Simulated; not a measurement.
# Scatterers in a linear Zn chain, part 5 of 5

Wanted: T(E), conductance and thermopower of the chain with each of a few defects.

DFT PBE, plane waves, PAW; relaxation of a chain's period (the session's first sound run).

So far, conductance of the junction (G₀): step 5 (the open system, spin none, defect two Zn replaced by C, 2 …) 0.0963. Also conductance of the lead as this run defines it (G₀): step 3 (bands of the perfect wire) 0.208.

### 7. Transmission, spin collinear, defect one Zn replaced by Hf

This step: DFT PBE, plane waves, PAW; transmission of a junction in a chain.

The transmission is computed for this geometry, now with spin, unlike the transmission run before, since moments are present or seeded here.

Input file input.yaml:

```yaml
crystal:
  lattice:
    - [7.5, 0.0, 0.0]
    - [0.0, 7.5, 0.0]
    - [0.0, 0.0, 36.9153470375]
  atoms:
    - { symbol: Zn, position: [0.5, 0.5, 0.0] }
    - { symbol: Zn, position: [0.5, 0.5, 0.069582649] }
    - { symbol: Zn, position: [0.5, 0.5, 0.139165299] }
    - { symbol: Zn, position: [0.5, 0.5, 0.208747948] }
    - { symbol: Zn, position: [0.5, 0.5, 0.2814948841] }
    - { symbol: Zn, position: [0.5, 0.5, 0.3540089735] }
    - { symbol: Zn, position: [0.5, 0.5, 0.424806226], spin: 0.06 }
    - { symbol: Hf, position: [0.5, 0.5, 0.5], spin: 1.15 }
    - { symbol: Zn, position: [0.5, 0.5, 0.575193774], spin: 0.06 }
    - { symbol: Zn, position: [0.5, 0.5, 0.6459910265] }
    - { symbol: Zn, position: [0.5, 0.5, 0.7185051159] }
    - { symbol: Zn, position: [0.5, 0.5, 0.791252052] }
    - { symbol: Zn, position: [0.5, 0.5, 0.860834701] }
    - { symbol: Zn, position: [0.5, 0.5, 0.930417351] }
magnetization:
  spin_polarized: true
kpoints:
  mp_grid: { grid: [1, 1, 4] }
scf:
  occupations: { method: fermi_dirac, width: 0.05 }
hamiltonian:
  xc: pbe
output:
  transmission:
    e_range: [-2, 2]
    de: 0.035
    kmesh: [1, 1]
    reduced_basis: true
    leads: [[13, 0]]
  dos: { projected: true, e_range: [-4, 3] }
  write_potential: true
  write_density: true
  volumetric_format: npy
```

Launch:

```console
$ dft run input.yaml --threads 4 --pin off --max-ram 8192MiB --backend cpu --events-out ev --progress --plain --runs-dir out
```

Numbers of over 12 decimals in the logs are rounded to 6 here.

The log of the run:

```text
[...]
Crystal: 14 atoms, lattice volume = 2076.488 Å³
Basis set: ecut = 420 eV, 40643 PW (Γ)
Bands: 110, of which v1, the nominal top of the filled ones, is band 91 counted from 1 (90 counted from 0)
Symmetry: 16 space group operations
[...]
k-points: 3 of 4
[...]
Starting moments: Σ|m| = 1.27 μB on 3 of 14 sites
[...]
SCF iter   1: F=—  HF=-58851.696033 eV  |F-HF|=—  |Δ(HF+E_count)|=         —  Δρ=7.00e-3 (↑7.00e-3 ↓4.61e-3)  dr2=7.91e0  dr2_m=1.66e-1  M=2.679 μB ∫|m|=2.754 μB  β_m=0.30  ethr=3.10e-3  ⟨swp⟩=16.8  Hψ=3401  notcnv=0
[...]
SCF iter  21: F=-58851.162553 eV  HF=-58851.162553 eV  |F-HF|=1.72e-8  |Δ(HF+E_count)|=  1.75e-10  Δρ=2.51e-7 (↑2.51e-7 ↓1.02e-7)  dr2=1.86e-8  dr2_m=3.54e-10  M=3.087 μB ∫|m|=3.161 μB  ethr=5.90e-12  ⟨swp⟩=5.2  Hψ=1668  notcnv=0
SCF 1 converged in 21 iterations: F = -58851.162553 eV  dr2 = 1.86e-8
[...]
transmission: 94 of 564 steps passed
transmission: 141 of 564 steps passed
[...]
transmission: 564 of 564 steps passed
Symmetry: 4 space group operations
[...]
SCF iter   4: F=—  HF=-58851.165929 eV  |F-HF|=—  |Δ(HF+E_count)|=   1.04e-3  Δρ=1.86e-5 (↑1.39e-5 ↓1.86e-5)  dr2=1.57e-5  dr2_m=6.15e-7  M=3.049 μB ∫|m|=3.106 μB  ethr=5.49e-7  ⟨swp⟩=1.0  Hψ=1997  notcnv=0
this SCF's setup event announced max_iter 4: a cap that the engine derives, which gives way to 179 iterations because this look along open shells stands lower than the state that it set out from. From here on the SCF can send more iterations than it announced.
SCF iter   5: F=—  HF=-58851.165925 eV  |F-HF|=—  |Δ(HF+E_count)|=   4.20e-6  Δρ=4.83e-6 (↑4.83e-6 ↓3.25e-6)  dr2=2.10e-6  dr2_m=2.33e-8  M=3.050 μB ∫|m|=3.107 μB  ethr=1.57e-8  ⟨swp⟩=1.5  Hψ=1835  notcnv=0
[...]
SCF iter   8: F=-58851.165924 eV  HF=-58851.165924 eV  |F-HF|=3.44e-8  |Δ(HF+E_count)|=  5.09e-11  Δρ=6.11e-7 (↑5.32e-7 ↓6.11e-7)  dr2=2.25e-8  dr2_m=9.99e-10  M=3.050 μB ∫|m|=3.107 μB  ethr=1.23e-11  ⟨swp⟩=1.0  Hψ=1933  notcnv=0
SCF 2 converged in 8 iterations: F = -58851.165924 eV  dr2 = 2.25e-8
[...]
SCF iter   4: F=-58851.165924 eV  HF=-58851.165924 eV  |F-HF|=5.22e-9  |Δ(HF+E_count)|=   2.13e-8  Δρ=4.32e-7 (↑4.32e-7 ↓9.87e-8)  dr2=8.95e-9  dr2_m=1.14e-9  M=3.050 μB ∫|m|=3.107 μB  ethr=1.13e-11  ⟨swp⟩=2.0  Hψ=1398  notcnv=0
SCF 3 converged in 4 iterations: F = -58851.165924 eV  dr2 = 8.95e-9
transmission: 94 of 564 steps passed
transmission: 141 of 564 steps passed
[...]
transmission: 564 of 564 steps passed
Symmetry: 2 space group operations
[...]
SCF iter   4: F=—  HF=-58851.165913 eV  |F-HF|=—  |Δ(HF+E_count)|=   3.55e-4  Δρ=6.28e-5 (↑6.28e-5 ↓1.83e-5)  dr2=1.04e-3  dr2_m=1.68e-5  M=3.044 μB ∫|m|=3.099 μB  ethr=5.49e-7  ⟨swp⟩=1.0  Hψ=2015  notcnv=0
an SCF along what the orbitals of the run's state read of its open shells (or to have them read: on a GPU, or by another smearing), with 14 of the crystal's symmetry operations given up, reached no lower state that the run goes on to. This is no proof of a minimum
[...]
Second SCF, for the conductance: iteration 1, dr2 3.613e-2 eV
Second SCF, for the conductance: iteration 2, dr2 8.614e-1 eV
Second SCF, for the conductance: iteration 3, dr2 1.363e-2 eV
Second SCF, for the conductance: iteration 4, dr2 3.975e-3 eV
Second SCF, for the conductance: iteration 5, dr2 3.829e-3 eV
Second SCF, for the conductance: iteration 6, dr2 1.734e-4 eV
Second SCF, for the conductance: iteration 7, dr2 3.446e-3 eV
Second SCF, for the conductance: iteration 8, dr2 1.775e-3 eV
Second SCF, for the conductance: iteration 9, dr2 1.301e-4 eV
Second SCF, for the conductance: iteration 10, dr2 1.263e-5 eV
Second SCF, for the conductance: iteration 11, dr2 1.876e-6 eV
Second SCF, for the conductance: iteration 12, dr2 3.868e-7 eV
Second SCF, for the conductance: iteration 13, dr2 2.216e-7 eV
Second SCF, for the conductance: iteration 14, dr2 6.752e-8 eV
Second SCF, for the conductance: iteration 15, dr2 1.536e-8 eV
Second SCF, for the conductance: iteration 16, dr2 6.024e-9 eV
transmission: 94 of 564 steps passed
transmission: 141 of 564 steps passed
[...]
transmission: 564 of 564 steps passed
SCF converged after 4 iterations
Magnetization: 3.0504 μB (92.5252 up, 89.4748 down)
Absolute magnetization: 3.1300 μB (∫|ρ↑−ρ↓|, with the PAW one-centre terms)
[...]
Per-site moments (μB) at R_I (Å): [(0.00268288, 1.059575), (0.00279068, 1.059575), (0.00316693, 1.059575), (0.0038624, 1.059575), (0.00498096, 1.104214), (0.00817833, 1.078071), (0.061573, 1.078071), (1.165401, 1.145019), (0.061573, 1.078071), (0.00817833, 1.078071), (0.00498096, 1.104214), (0.0038624, 1.059575), (0.00316693, 1.059575), (0.00279068, 1.059575)]
Free energy (F): -58851.165924 eV
[...]
Internal energy: -58851.074977 eV  (E = F + TS)
E sigma→0 (E₀):  -58851.120451 eV
Entropy (-TS):   -0.090947 eV (-6.496 meV/atom)
Fermi energy:    -1.038353 eV
[...]
--- Band table (eV; the first three rows and the last of 6) ---
  k-point 0 ↑: bands = [... 87 lower, -2.2812, -2.2195, -1.4571, -1.3038, -1.3036, -0.8998, -0.8863, -0.8863, ... 15 higher]
  k-point 1 ↑: bands = [... 87 lower, -2.5693, -1.9614, -1.4496, -1.3039, -1.3036, -0.9984, -0.9010, -0.8857, ... 15 higher]
  k-point 2 ↑: bands = [... 87 lower, -2.8484, -1.8201, -1.4314, -1.3041, -1.3036, -1.1302, -0.9019, -0.8851, ... 15 higher]
  k-point 2 ↓: bands = [... 87 lower, -2.6316, -1.3897, -1.2683, -0.8796, -0.8795, -0.6640, -0.6639, -0.5485, ... 15 higher]
--- Transmission ---
  basis      : 497 plane waves across, 47 finite elements along
  points     : 1, standing for a mesh of 1 x 1
[...]
filled         : 45.6 meV over the level at which it is neutral
    channels       : 0.000000e0 up, 0.000000e0 down
[...]
slowest decay  : 0.0245 /Å at (0.0000, 0.0000)
  junction   : crystal 0 to crystal 0, 0.59 to 34.93 Å
    transmission   : 0.000000e0 up, 0.000000e0 down
    error estimate : 0.000000e0 up, 0.000000e0 down from the reduction of the transverse basis, at the most 6.091781e-4 at 1.745000 eV
    conductance    : 7.8050e11 S/m² at 300 K (7.7346e11 on every other energy)
[...]
resistance     : 1.2010e0 Ω µm² beyond half of each lead's own
```

The job ended after 16 min (4 threads of Arm Neoverse V1, shared host; peak memory 6.2 GiB).

This step gave:

| Property | Result |
| --- | --- |
| energy at zero smearing | -58851.1205 eV |
| total moment | 3.050 μB |
| absolute moment | 3.130 μB |
| transmission at the energy nearest the Fermi level, spin up | 0 |
| transmission at the energy nearest the Fermi level, spin down | 0 |
| channels at the energy nearest the Fermi level, spin up | 0 |
| channels at the energy nearest the Fermi level, spin down | 0 |
| step of the lead's Hamiltonian | 8.6 meV |
| slowest decay in the lead at the energy nearest the Fermi level | 0.0245 Å⁻¹ |
| conductance of the junction | 0.005666 G₀ |

Table of transmission by energy, zero at the Fermi level:

```
energy (eV)  spin up  spin down
     -2.000    0.974      0.860
     -1.790    0.949      0.832
     -1.615    0.933      0.791
     -1.405    0.938      0.739
     -1.195    0.980      0.708
     -1.055    1.000      0.710
     -0.985    0.980      0.720
     -0.810    0.704      0.776
     -0.600    0.140      0.904
     -0.390  0.00981      0.997
     -0.215    0.231      0.655
     -0.110    0.547     0.0297
     -0.005        0          0
      0.205  0.00129     5.0e-5
      0.415   0.0237    0.00338
      0.590    0.417      0.232
      0.765     2.23       1.96
      0.800     2.22       1.93
      1.010     2.11       2.11
      1.150     2.07       2.19
      1.185     2.04       2.19
      1.395     1.79       2.27
      1.465     1.70       2.30
      1.605     1.54       2.24
      1.815     1.40       1.96
```

The open channels of the lead by energy, zero at the Fermi level:

| energy (eV) | spin up | spin down |
| --- | --- | --- |
| -2.000 | 1 | 1 |
| -1.895 | 1 | 1 |
| -1.790 | 1 | 1 |
| -1.685 | 1 | 1 |
| -1.615 | 1 | 1 |
| -1.510 | 1 | 1 |
| -1.405 | 1 | 1 |
| -1.300 | 1 | 1 |
| -1.195 | 1 | 1 |
| -1.090 | 1 | 1 |
| -0.985 | 1 | 1 |
| -0.915 | 1 | 1 |
| -0.810 | 1 | 1 |
| -0.705 | 1 | 1 |
| -0.600 | 1 | 1 |
| -0.495 | 1 | 1 |
| -0.390 | 1 | 1 |
| -0.285 | 1 | 1 |
| -0.215 | 1 | 1 |
| -0.110 | 1 | 1 |
| -0.005 | 0 | 0 |
| 0.100 | 2 | 2 |
| 0.205 | 2 | 2 |
| 0.310 | 2 | 2 |
| 0.415 | 2 | 2 |
| 0.485 | 2 | 2 |
| 0.590 | 3 | 3 |
| 0.695 | 3 | 3 |
| 0.800 | 3 | 3 |
| 0.905 | 3 | 3 |
| 1.010 | 3 | 3 |
| 1.115 | 3 | 3 |
| 1.185 | 3 | 3 |
| 1.290 | 3 | 3 |
| 1.395 | 3 | 3 |
| 1.500 | 3 | 3 |
| 1.605 | 3 | 3 |
| 1.710 | 3 | 3 |
| 1.815 | 4 | 4 |
| 1.885 | 4 | 4 |

Projected DOS an atom over height of the atomic layer and energy from the Fermi level. Layers: Zn Zn Zn Zn Zn Zn Zn Hf Zn Zn Zn Zn Zn Zn (hydrogen named only where alone); broadened by a Gaussian of 0.15 eV, since few k-points sample the long cell.

Values in states/eV, 22 rows by 14 columns, each cell a mean:
```
0.17 0.16 0.13 0.09 0.06 0.04 0.06 4.79 0.06 0.04 0.06 0.09 0.13 0.16
0.20 0.19 0.16 0.12 0.09 0.06 0.11 4.18 0.11 0.06 0.09 0.12 0.16 0.19
0.07 0.07 0.06 0.05 0.04 0.03 0.05 2.52 0.05 0.03 0.04 0.05 0.06 0.07
0.01 0.01 0.01 0.01 0.01 0.02 0.01 3.01 0.01 0.02 0.01 0.01 0.01 0.01
0.02 0.02 0.03 0.03 0.04 0.04 0.03 4.54 0.03 0.04 0.04 0.03 0.03 0.02
0.06 0.06 0.06 0.06 0.06 0.07 0.07 4.98 0.07 0.07 0.06 0.06 0.06 0.06
0.09 0.09 0.09 0.09 0.08 0.07 0.08 4.44 0.08 0.07 0.08 0.09 0.09 0.09
0.14 0.14 0.13 0.12 0.10 0.08 0.08 4.81 0.08 0.08 0.10 0.12 0.13 0.14
0.12 0.11 0.10 0.09 0.08 0.08 0.10 1.53 0.10 0.08 0.08 0.09 0.10 0.11
0.09 0.09 0.09 0.08 0.08 0.10 0.12 1.00 0.12 0.10 0.08 0.08 0.09 0.09
0.07 0.08 0.11 0.13 0.15 0.16 0.15 0.58 0.15 0.16 0.15 0.13 0.11 0.08
0.06 0.10 0.17 0.23 0.24 0.21 0.15 0.37 0.15 0.21 0.24 0.23 0.17 0.10
0.08 0.11 0.16 0.19 0.19 0.16 0.14 0.34 0.14 0.16 0.19 0.19 0.16 0.11
0.20 0.17 0.11 0.12 0.20 0.27 0.20 0.27 0.20 0.27 0.20 0.12 0.11 0.17
0.26 0.20 0.11 0.12 0.25 0.31 0.19 0.34 0.19 0.31 0.25 0.12 0.11 0.20
0.16 0.19 0.21 0.17 0.19 0.29 0.22 0.32 0.22 0.29 0.19 0.17 0.21 0.19
0.10 0.23 0.32 0.18 0.16 0.37 0.25 0.37 0.25 0.37 0.16 0.18 0.32 0.23
0.20 0.18 0.22 0.22 0.18 0.28 0.24 0.33 0.24 0.28 0.18 0.22 0.22 0.18
0.42 0.18 0.18 0.42 0.19 0.27 0.37 0.34 0.37 0.27 0.19 0.42 0.18 0.18
0.28 0.24 0.19 0.31 0.28 0.23 0.38 0.33 0.38 0.23 0.28 0.31 0.19 0.24
0.15 0.39 0.25 0.24 0.51 0.17 0.56 0.34 0.56 0.17 0.51 0.24 0.25 0.39
0.38 0.27 0.40 0.25 0.59 0.23 0.68 0.39 0.68 0.23 0.59 0.25 0.40 0.27
```
Columns: height of the atomic layer (Å) from 0 to 34.3; rows upwards: energy from the Fermi level (eV) from -3.98 to 1.47.

Site moment by atom:

| atom | site moment (μB) |
| --- | --- |
| Zn1 | 0.00 |
| Zn2 | 0.00 |
| Zn3 | 0.00 |
| Zn4 | 0.00 |
| Zn5 | 0.00 |
| Zn6 | 0.01 |
| Zn7 | 0.06 |
| Hf8 | 1.17 |
| Zn9 | 0.06 |
| Zn10 | 0.01 |
| Zn11 | 0.00 |
| Zn12 | 0.00 |
| Zn13 | 0.00 |
| Zn14 | 0.00 |

The conductance is 0.00567 G₀, with 0 spin-up and 0 spin-down channels open in the lead; the transmission at the nearest energy alone would give 0 G₀, so T(E) varies within the thermal window. The lead's Hamiltonian steps by 8.6 meV, which the program lets pass, though it counts in the error estimate. The largest term of the program's error estimate is 436 %.

### 8. A repeat with changed settings

This step: DFT PBE, plane waves, PAW; transmission of a junction in a chain; changed: output.transmission.kpoints = null, output.transmission.kmesh = [8, 8, 1], scf.max_iter = 80.

System of this step: linear Zn chain, two Zn replaced by C, 2 periods apart. The cell holds 14 atoms: 12 Zn and 2 C. Its edges and angles: a = 7.500 Å, b = 7.500 Å, c = 34.305 Å, α = 90.0°, β = 90.0°, γ = 90.0°. Regions: held atoms, 8 atoms (8 Zn); free atoms, 6 atoms (4 Zn and 2 C). Vacuum lies along a and b. The structure's axis is c.

The input of the transmission run (two Zn replaced by C, 2 periods apart) is made doubtful on purpose. The ELF is not written this time.

Input file input.yaml:

```yaml
crystal:
  lattice:
    - [7.5, 0.0, 0.0]
    - [0.0, 7.5, 0.0]
    - [0.0, 0.0, 34.3053470375]
  atoms:
    - { symbol: Zn, position: [0.5, 0.5, 0.0] }
    - { symbol: Zn, position: [0.5, 0.5, 0.074876597] }
    - { symbol: Zn, position: [0.5, 0.5, 0.149753194] }
    - { symbol: Zn, position: [0.5, 0.5, 0.224629791] }
    - { symbol: Zn, position: [0.5, 0.5, 0.327896174] }
    - { symbol: Zn, position: [0.5, 0.5, 0.406310539] }
    - { symbol: C, position: [0.5, 0.5, 0.462868527] }
    - { symbol: Zn, position: [0.5, 0.5, 0.515786646] }
    - { symbol: C, position: [0.5, 0.5, 0.5687171812] }
    - { symbol: Zn, position: [0.5, 0.5, 0.6251807413] }
    - { symbol: Zn, position: [0.5, 0.5, 0.700493612] }
    - { symbol: Zn, position: [0.5, 0.5, 0.775370209] }
    - { symbol: Zn, position: [0.5, 0.5, 0.850246806] }
    - { symbol: Zn, position: [0.5, 0.5, 0.925123403] }
kpoints:
  mp_grid: { grid: [1, 1, 4] }
scf:
  occupations: { method: fermi_dirac, width: 0.05 }
  max_iter: 80
hamiltonian:
  xc: pbe
output:
  transmission:
    e_range: [-2, 2]
    de: 0.035
    kmesh: [8, 8, 1]
    reduced_basis: true
    leads: [[13, 0]]
  dos: { projected: true, e_range: [-4, 3] }
  write_potential: true
  write_density: true
  volumetric_format: npy
```

The log of the run:

```text
Error: YAML parse error: error: line 32 column 5: invalid length 3, expected a tuple of size 2
  --> <input>:32:5
   |
30 |     e_range: [-2, 2]
31 |     de: 0.035
32 |     kmesh: [8, 8, 1]
   |     ^ invalid length 3, expected a tuple of size 2
33 |     reduced_basis: true
34 |     leads: [[13, 0]]
   |
```

It took 0.02 s on 4 threads; peak memory 0.02 GiB.

The program refused the input before any cycle.

The program's message: “Error: YAML parse error: error: line 32 column 5: invalid length 3, expected a tuple of size 2”

The change that led to it: output.transmission.kpoints = null and output.transmission.kmesh = [8, 8, 1].

### 9. Outcome

```
conductance of the perfect wire                    : 0.208 G₀
conductance, two Zn replaced by C, 2 periods apart : 0.0963 G₀ (one error term of 476 %, so a rough value at best)
conductance, one Zn replaced by Hf                 : 0.00567 G₀ (one error term of 436 %, so a rough value at best)
```

What this shows: Summed over the computed window, 4 % of the lead's open channels pass the defect; the conductance at 300 K is 0.0963 G₀. With two Zn replaced by C, 2 periods apart, 40 % of the conductance of that run's own lead (0.241 G₀) is left, but 46 % of the perfect wire's own run (0.208 G₀): the two leads differ, so the share is not well defined. A plain interpolation of the computed T(E) gives 0.131 G₀ for that run; the program's 0.0963 G₀ comes from its own average, which also places band edges between the computed energies. A plain interpolation of the computed T(E) gives 0.00925 G₀ for that run; the program's 0.00567 G₀ comes from its own average, which also places band edges between the computed energies. Transport is coherent and elastic here: the atoms are frozen, so scattering by vibrations plays no part. In 2 junction runs the lead taken from the cell conducts 0.105 G₀ to 0.241 G₀ against 0.208 G₀ for the perfect chain's own run, a sign of another magnetic state or a shifted level there. With two Zn replaced by C, 2 periods apart several atoms of the wire itself moved far in the relaxation, so the changed stretch between the held leads may scatter as well as the defect. The free region is short: held atoms still bear up to 0.8 eV/Å after a relaxation, and in that cell it isn't centred on the defect. Spin-orbit coupling is left out, which matters for the bands of heavy atoms. No search over magnetic orders was made; another may lie lower. In 1 run the program finds the step of the lead's Hamiltonian too large, so longer leads may change the transmission. One term of the program's error estimate for a conductance, of a junction or of the perfect wire, reaches 476 % in this session. Conductances of a perfect chain off the multiples of half a G0 come from band edges within the thermal window; the square box also splits pairs of bands that an isolated chain keeps degenerate, which moves such edges. The lead's cell of one atom keeps the chain straight and evenly spaced; a zigzag or dimerised form may lie lower. The second SCF at the leads' temperature was given up in a run, so its level rests on the typed smearing.

[Logs are printed without paths, hosts, clocks, repeated set-up lines and the standing remarks that a program may print on its own settings, such as how far it seeks lower states.]

[Hosts, paths, dates, database ids (printed as entryN), source tags and the programs' standing remarks are cut or masked in the printed files.]
